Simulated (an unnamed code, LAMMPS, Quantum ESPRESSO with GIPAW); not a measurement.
# 31P and 7Li NMR of a model of thiophosphate glass

Aim: build a small model, relax it by DFT, and compute the NMR parameters of every atom, sorted by its surroundings. The system is a thiophosphate glass of 26 atoms, P4Li8S14.

This is a report of a sequence of runs, with most program output left out.

## (1) A classical quench

A disordered network takes many picoseconds of dynamics to form, which is cheap only with a classical potential.

2 P2O5 and 4 Li2O are placed at random in a cube, melted at 3000 K and cooled at 20 K/ps under a pair potential with partial charges, then annealed from 600 K and put through a short minimisation. The parameters are a working set for making starting structures, not a validated force field for this composition.

glass.data

```
glass

26 atoms
3 atom types

0 6.5108 xlo xhi
0 6.5108 ylo yhi
0 6.5108 zlo zhi

Masses

1 30.974 # P
2 6.940 # Li
3 15.999 # O

Atoms # charge

1 1 3.0000 6.2983 0.3047 2.7592
2 1 3.0000 3.2203 3.7303 5.5081
3 1 3.0000 2.5284 6.3182 3.1373
4 1 3.0000 5.8651 3.0467 4.5422
5 2 0.6000 0.7239 4.6024 4.4137
6 2 0.6000 2.8452 1.1257 0.3788
7 2 0.6000 2.0937 4.0339 2.2552
8 2 0.6000 1.0017 4.6780 0.4468
9 2 0.6000 4.8859 4.2324 1.8871
10 2 0.6000 5.4000 4.6393 3.9050
11 2 0.6000 3.4451 5.3109 0.4895
12 2 0.6000 1.3152 1.5458 2.5251
13 3 -1.2000 3.5174 2.9820 3.7986
14 3 -1.2000 1.6149 2.3508 4.4315
15 3 -1.2000 3.0187 2.6057 1.7336
16 3 -1.2000 5.9149 5.9532 6.0408
17 3 -1.2000 0.2090 1.3105 5.8514
18 3 -1.2000 4.2086 0.7534 3.9871
19 3 -1.2000 1.0776 6.0628 1.6915
20 3 -1.2000 2.9826 5.4006 4.7210
21 3 -1.2000 5.1810 1.9293 2.5735
22 3 -1.2000 0.8749 6.4323 4.8651
23 3 -1.2000 5.7245 4.1627 6.4535
24 3 -1.2000 4.3223 0.4112 1.4630
25 3 -1.2000 4.7656 2.2615 0.6746
26 3 -1.2000 2.0241 2.7056 6.5030
```

in.glass

```
units metal
atom_style charge
boundary p p p
read_data glass.data
pair_style hybrid/overlay coul/dsf 0.25 8.0 pedone 5.5
pair_coeff * * coul/dsf
pair_coeff 1 1 pedone 0 1 1 20 # P-P
pair_coeff 1 2 pedone 0 1 1 20 # P-Li
pair_coeff 1 3 pedone 0.831326 2.585833 1.80079 1 # P-O
pair_coeff 2 2 pedone 0 1 1 20 # Li-Li
pair_coeff 2 3 pedone 0.001114 3.429506 2.68136 1 # Li-O
pair_coeff 3 3 pedone 0.042395 1.379316 3.618701 22 # O-O
neigh_modify every 1 delay 0 check yes one 4000
minimize 1e-6 1e-6 300 3000
reset_timestep 0
timestep 0.001
velocity all create 3000 165 mom yes rot yes
thermo_style custom step temp pe press vol density
thermo 5000
fix 1 all nvt temp 3000 3000 0.1
run 20000
unfix 1
timestep 0.002
thermo 5625
dump 1 all custom 13500 quench.dump id type xs ys zs
dump_modify 1 sort id
fix 2 all nvt temp 3000 300 0.1
run 67500
unfix 2
undump 1
thermo 2500
fix 3 all npt temp 600 300 0.1 iso 1.0 1.0 1.0
run 15000
unfix 3
fix 4 all box/relax iso 0.0
minimize 1e-10 1e-8 2000 20000
write_dump all custom final.dump id type xs ys zs modify sort id
```

On the command line:

```sh
> lmp -in in.glass -log none -nocite
```

After the quench: O replaced by S; the volume is scaled by 1.85.

## (2) DFT relaxation

NMR parameters follow bond lengths and angles closely, so the start is relaxed by DFT first. Cell and atoms are free. D3 dispersion is added for the weak contacts.

This step: DFT, PBE-D3(BJ), plane waves, PAW, scalar-relativistic, relaxation; PAW set soft_1 (unnamed code).

input.yaml

```yaml
crystal:
  lattice:
    - [8.3558660172, 0.0, 0.0]
    - [0.0, 8.3558660172, 0.0]
    - [0.0, 0.0, 8.3558660172]
  atoms:
    - { symbol: P, position: [0.841021, 0.276403, 0.66329] }
    - { symbol: P, position: [0.379281, 0.942023, 0.85667] }
    - { symbol: P, position: [0.22459, 0.258569, 0.137925] }
    - { symbol: P, position: [0.402506, 0.573045, 0.407129] }
    - { symbol: Li, position: [0.792914, 0.189494, 0.187235] }
    - { symbol: Li, position: [0.575421, 0.979657, 0.443653] }
    - { symbol: Li, position: [0.083222, 0.683466, 0.10456] }
    - { symbol: Li, position: [0.132441, 0.947915, 0.501268] }
[... 14 atom lines left out ...]
    - { symbol: S, position: [0.393809, 0.013321, 0.650406] }
    - { symbol: S, position: [0.58686, 0.691153, 0.365846] }
    - { symbol: S, position: [0.367212, 0.384736, 0.271343] }
    - { symbol: S, position: [0.931262, 0.469756, 0.602936] }
  symmetry: { detect: false }
kpoints:
  mp_grid: { grid: [2, 2, 2] }
scf:
  occupations: { method: fermi_dirac, width: 0.05 }
hamiltonian:
  xc: pbe
  dispersion: d3bj
  pseudopotentials: { kind: paw, paw: { folder: soft_1 } }
output:
  forces: true
  stress: true
relax:
  f_tol: 0.04
  max_steps: 160
  escape_saddle: false
  cell: { stress_tol: 0.4, fix: [] }
```

On the command line:

```sh
> dft run input.yaml --threads 4 --pin off --max-ram 14336MiB --backend cpu --events-out ev --progress --plain --runs-dir out
```

Run time: 5.6 min. Hardware: 4 threads of Arm Neoverse V1, shared host; peak memory 1.5 GiB.

Step by step (22 of 55):

```tsv
step	energy less that of the first step (eV)	largest force component (eV/Å)	pressure (GPa)	volume (Å³)
1	0.0000	5.8732	12.37	583.41
4	-10.2810	0.5527	-0.46	591.69
6	-11.0596	0.2830	-0.20	583.60
9	-11.9265	0.2365	0.01	577.58
11	-12.1742	0.2712	0.05	576.98
14	-12.4173	0.3140	-0.18	578.78
16	-12.6173	0.2605	-0.21	577.27
19	-12.8887	0.2292	-0.11	573.43
22	-13.0303	0.3269	-0.21	574.46
24	-13.0942	0.1934	0.14	570.64
27	-13.2088	0.0951	-0.08	571.02
29	-13.2897	0.1194	-0.06	567.55
32	-13.3999	0.2032	-0.07	562.91
34	-13.5382	0.1614	-0.20	558.75
37	-13.6765	0.2175	0.05	548.53
40	-13.8200	0.1008	-0.01	547.26
42	-13.8635	0.1860	-0.02	545.61
45	-13.9164	0.0886	0.00	547.06
47	-13.9570	0.2490	0.00	547.78
50	-13.9968	0.1629	0.08	545.12
52	-13.9781	0.4965	-0.11	549.84
55*	-14.0385	0.0287	0.04	548.57
```

Relaxation steps marked * repeat the geometry before them on a plane-wave basis chosen anew for their cell, so energy and pressure can jump there. Other such steps can lie between the rows shown. Relaxation steps 44, 52 were tried and not accepted.

```tsv
cell as run	before	after	change
a (Å)	8.356	7.250	-13.2 %
b (Å)	8.356	8.420	+0.8 %
c (Å)	8.356	9.201	+10.1 %
α (°)	90.00	99.46	+10.5 %
β (°)	90.00	86.16	-4.3 %
γ (°)	90.00	97.59	+8.4 %
volume (Å³/atom)	22.44	21.10	-6.0 %
```

The atoms that moved most (Å, as changes of fractional coordinates times the final cell):

```tsv
atom	dx	dy	dz	length
Li5	0.784	1.460	-2.372	2.894
Li10	1.463	-2.176	-0.241	2.633
Li8	0.221	-1.768	1.649	2.428
Li7	2.270	0.004	0.381	2.302
Li9	-0.414	-2.113	-0.456	2.201
S22	-1.244	0.532	-1.180	1.795
Li11	0.638	0.924	-1.102	1.573
S25	-1.013	-0.305	0.819	1.338
```

Final coordinates:

```xyz
26
Lattice="7.2276 -0.5055 0.2503 -0.5055 8.3742 -0.7187 0.2503 -0.7187 9.1696" Properties=species:S:1:pos:R:3 pbc="T T T"
P     5.6635    1.7933    5.9448
P     2.2738    7.0516    7.7914
P     1.2065    2.1811    1.0690
P     2.5054    4.4106    3.4493
Li    6.4661    2.5119   -0.5926
Li    3.5700    7.0455    3.8703
Li    2.5521    5.6102    0.8699
Li    0.8247    5.7428    5.5971
Li    5.6129    2.6533    3.0462
Li    2.3909    1.8669    6.4629
Li    4.6118    4.3714    6.6539
Li    6.0794    7.3074    7.6716
S     0.5602    6.0213    8.0849
S     4.6040    2.2243    7.6648
S     2.6003    4.1669    5.4629
S     4.4985    1.0360    4.4231
S     4.0040    6.0347    8.3030
S     1.3526    6.0178    2.9879
S     2.7970    0.7801    0.9627
S     1.3959    3.7503   -0.1674
S     7.1903    0.4960    6.4737
S    -0.6720    1.4272    1.0310
S     2.8239   -0.5656    6.6574
S     4.2358    4.6387    2.4249
S     1.5141    2.5365    3.1226
S     6.3003    3.6034    5.1777
```

## (3) Electric field gradients

Nuclei with spin above ½ feel the field gradient, which sets the width and offset of their lines. It is a ground-state property, so one SCF run gives it.

This step: DFT, PBE, plane waves, PAW, scalar-relativistic, field gradients; PAW set soft_1, on the relaxed atoms.

input.yaml

```yaml
crystal:
  lattice:
    - [7.22755391, -0.50554562, 0.25027345]
    - [-0.50554562, 8.37416656, -0.7187132]
    - [0.25027345, -0.7187132, 9.16960943]
  atoms:
    - { symbol: P, position: [0.78322754, 0.31737765, 0.65181934] }
    - { symbol: P, position: [0.34881878, 0.9415664, 0.91398256] }
[... 18 atom lines left out ...]
    - { symbol: S, position: [0.98329572, 0.17807882, 0.69312029] }
    - { symbol: S, position: [-0.08509807, 0.17632442, 0.12857976] }
    - { symbol: S, position: [0.36701184, 0.0161751, 0.71728393] }
    - { symbol: S, position: [0.61894887, 0.6166901, 0.29589541] }
    - { symbol: S, position: [0.22125088, 0.34730139, 0.3617241] }
    - { symbol: S, position: [0.8888852, 0.53393674, 0.58224329] }
  symmetry: { detect: false }
kpoints:
  mp_grid: { grid: [2, 2, 2] }
scf:
  occupations: { method: fixed }
hamiltonian:
  xc: pbe
  pseudopotentials: { kind: paw, frozen_core: stored, paw: { folder: soft_1 } }
output:
  forces: true
  stress: true
  efg: { quadrupole_moments_barn: { Li: -0.0401, S: -0.0694 } }
  write_density: true
  write_potential: true
  elf: true
  volumetric_format: npy
```

It took 12 s on 4 threads; peak memory 1.4 GiB.

The largest coupling is 35.0 MHz, on S19 (bridging P-S-P).

## (4) The SCF step for GIPAW

The magnetic response is built on the occupied wave functions of its own program, converged tightly since errors pass straight into the currents.

A patched development version of Quantum ESPRESSO. The PAW files were made with ld1.x from the pslibrary 1.0.0 recipes, with GIPAW reconstruction switched on.

scf.in

```
&control
  calculation = 'scf'
  prefix = 'x'
  outdir = './tmp/'
  pseudo_dir = './'
/
&system
  ibrav = 0
  nat = 26
  ntyp = 3
  ecutwfc = 50
  ecutrho = 330
  nbnd = 64
  nosym = .true.
/
&electrons
  conv_thr = 1.0d-09
  mixing_beta = 0.7
  electron_maxstep = 100
/
ATOMIC_SPECIES
  P 30.974 P.pbe-n-kjpaw_psl.1.0.0-gipaw.UPF
  Li 6.940 Li.pbe-sl-kjpaw_psl.1.0.0-gipaw.UPF
  S 32.060 S.pbe-n-kjpaw_psl.1.0.0-gipaw.UPF
CELL_PARAMETERS angstrom
  7.22755391 -0.50554562 0.25027345
  -0.50554562 8.37416656 -0.71871320
  0.25027345 -0.71871320 9.16960943
ATOMIC_POSITIONS crystal
  P 0.78322754 0.31737765 0.65181934
  P 0.34881878 0.94156640 0.91398256
  P 0.18208229 0.28293500 0.13378880
  P 0.37327166 0.58456619 0.41180081
  Li 0.92129527 0.35023099 -0.06232084
  Li 0.54137003 0.91513494 0.47903601
  Li 0.39766382 0.70591086 0.13933806
  Li 0.14363047 0.75155323 0.66537893
[... 14 atom lines left out ...]
  S 0.36701184 0.01617510 0.71728393
  S 0.61894887 0.61669010 0.29589541
  S 0.22125088 0.34730139 0.36172410
  S 0.88888520 0.53393674 0.58224329
K_POINTS automatic
  2 2 2 1 1 1
```

On the command line:

```sh
> mpirun -np 4 pw.x -nk 2 -in scf.in > scf.out
```

## (5) Shieldings

A weak, long-wave magnetic field induces currents, and the field that they make at each nucleus is its shielding.

nmr.in

```
&inputgipaw
  job = 'nmr'
  prefix = 'x'
  tmp_dir = './tmp/'
  restart_mode = 'from_scratch'
  verbosity = 'low'
  q_gipaw = 0.01
  spline_ps = .true.
  conv_threshold = 1.0d-12
  use_nmr_macroscopic_shape = .false.
  pawproj(1) = .true.
  pawproj(2) = .true.
  pawproj(3) = .true.
/
```

On the command line:

```sh
> mpirun -np 4 gipaw.x -in nmr.in > nmr.out
```

This build of gipaw.x prints that it isn't audited and that its numbers are no references by themselves.

The f-sum rule, a check on cutoff and mesh, is missed by at most 0.73 electrons on its diagonal, or 0.03 an atom.

A miss over 0.008 electrons an atom is taken as too large, so these shieldings are not used. Thin k sampling, cutoff and PAW data all enter the sum rule, and none was varied here.

## (6) Sites, surroundings and quadrupolar couplings

The field gradients don't hang on that run, so they can still be read by class. Neighbours count within bond cut-offs, each next neighbour once. C_Q is for 7Li and 33S.

```tsv
atom	surroundings	further	mean bond (Å)	bridge angle (°)	C_Q (MHz)	η_Q
P1	Q0	-	2.066	-	-	-
P2	Q1	next 1 P	2.061	112	-	-
P3	Q2	next 2 P	2.065	111	-	-
P4	Q1	next 1 P	2.058	111	-	-
Li5	Li[4]	-	2.423	-	0.116	0.38
Li6	Li[4]	-	2.607	-	0.162	0.59
Li7	Li[4]	-	2.445	-	0.088	0.52
Li8	Li[5]	-	2.526	-	-0.073	0.58
Li9	Li[4]	-	2.493	-	0.084	0.94
Li10	Li[6]	-	2.678	-	-0.119	0.16
Li11	Li[4]	-	2.378	-	-0.111	0.91
Li12	Li[4]	-	2.514	-	0.071	0.59
S13	non-bridging P-S	near 2 Li	2.021	-	-31.2	0.16
S14	non-bridging P-S	near 3 Li	2.066	-	-31.1	0.18
S15	non-bridging P-S	near 3 Li	2.030	-	-32.0	0.18
S16	non-bridging P-S	near 3 Li	2.061	-	-32.5	0.07
S17	non-bridging P-S	near 3 Li	2.071	-	-31.5	0.05
S18	non-bridging P-S	near 3 Li	2.031	-	-31.0	0.15
S19	bridging P-S-P	-	2.136	112	35.0	0.60
S20	non-bridging P-S	near 3 Li	2.007	-	-32.8	0.20
S21	non-bridging P-S	near 3 Li	2.072	-	-31.3	0.11
S22	non-bridging P-S	near 3 Li	2.024	-	-32.4	0.17
S23	non-bridging P-S	near 3 Li	2.002	-	-32.2	0.24
S24	non-bridging P-S	near 3 Li	2.024	-	-31.2	0.19
S25	bridging P-S-P	-	2.126	111	33.6	0.66
S26	non-bridging P-S	near 3 Li	2.067	-	-32.6	0.13
```

## (7) Results

```
non-bridging anions per network cation : 3.00
7Li, Li with 4 neighbours              : 6 atoms, mean P_Q 0.11 MHz
7Li, Li with 5 neighbours              : 1 atom, mean P_Q 0.08 MHz
7Li, Li with 6 neighbours              : 1 atom, mean P_Q 0.12 MHz
33S, bridging P-S-P                    : 2 atoms, mean P_Q 36.48 MHz
33S, non-bridging P-S                  : 12 atoms, mean P_Q 31.95 MHz
```

**Reading.** The shieldings were not obtained, since the f-sum rule is missed by 0.73 electrons; the structure and its quadrupolar couplings stand. The cell shrank by 6.0 % in volume. A cell this small, quenched at 20 K/ps, samples local units but gives no reliable shares of them. Strain and the lack of motion tend to raise the couplings of tetrahedral and modifier sites above measured ones. The network was inherited from an oxide model and only relaxed after the swap, so homopolar bonds and edge-sharing tetrahedra are likely too rare.

[Logs are printed without paths, hosts, clocks, repeated set-up lines and the standing remarks that a program may print on its own settings, such as how far it seeks lower states.]

[Hosts, paths, dates, database ids (printed as entryN), source tags and the programs' standing remarks are cut or masked in the printed files.]

[Where a shifted k mesh is named, it is that of the shielding runs; field gradients and relaxations by the unnamed code can have run on the unshifted mesh.]

[This study's Quantum ESPRESSO runs used a patched development version (8.0dev).]
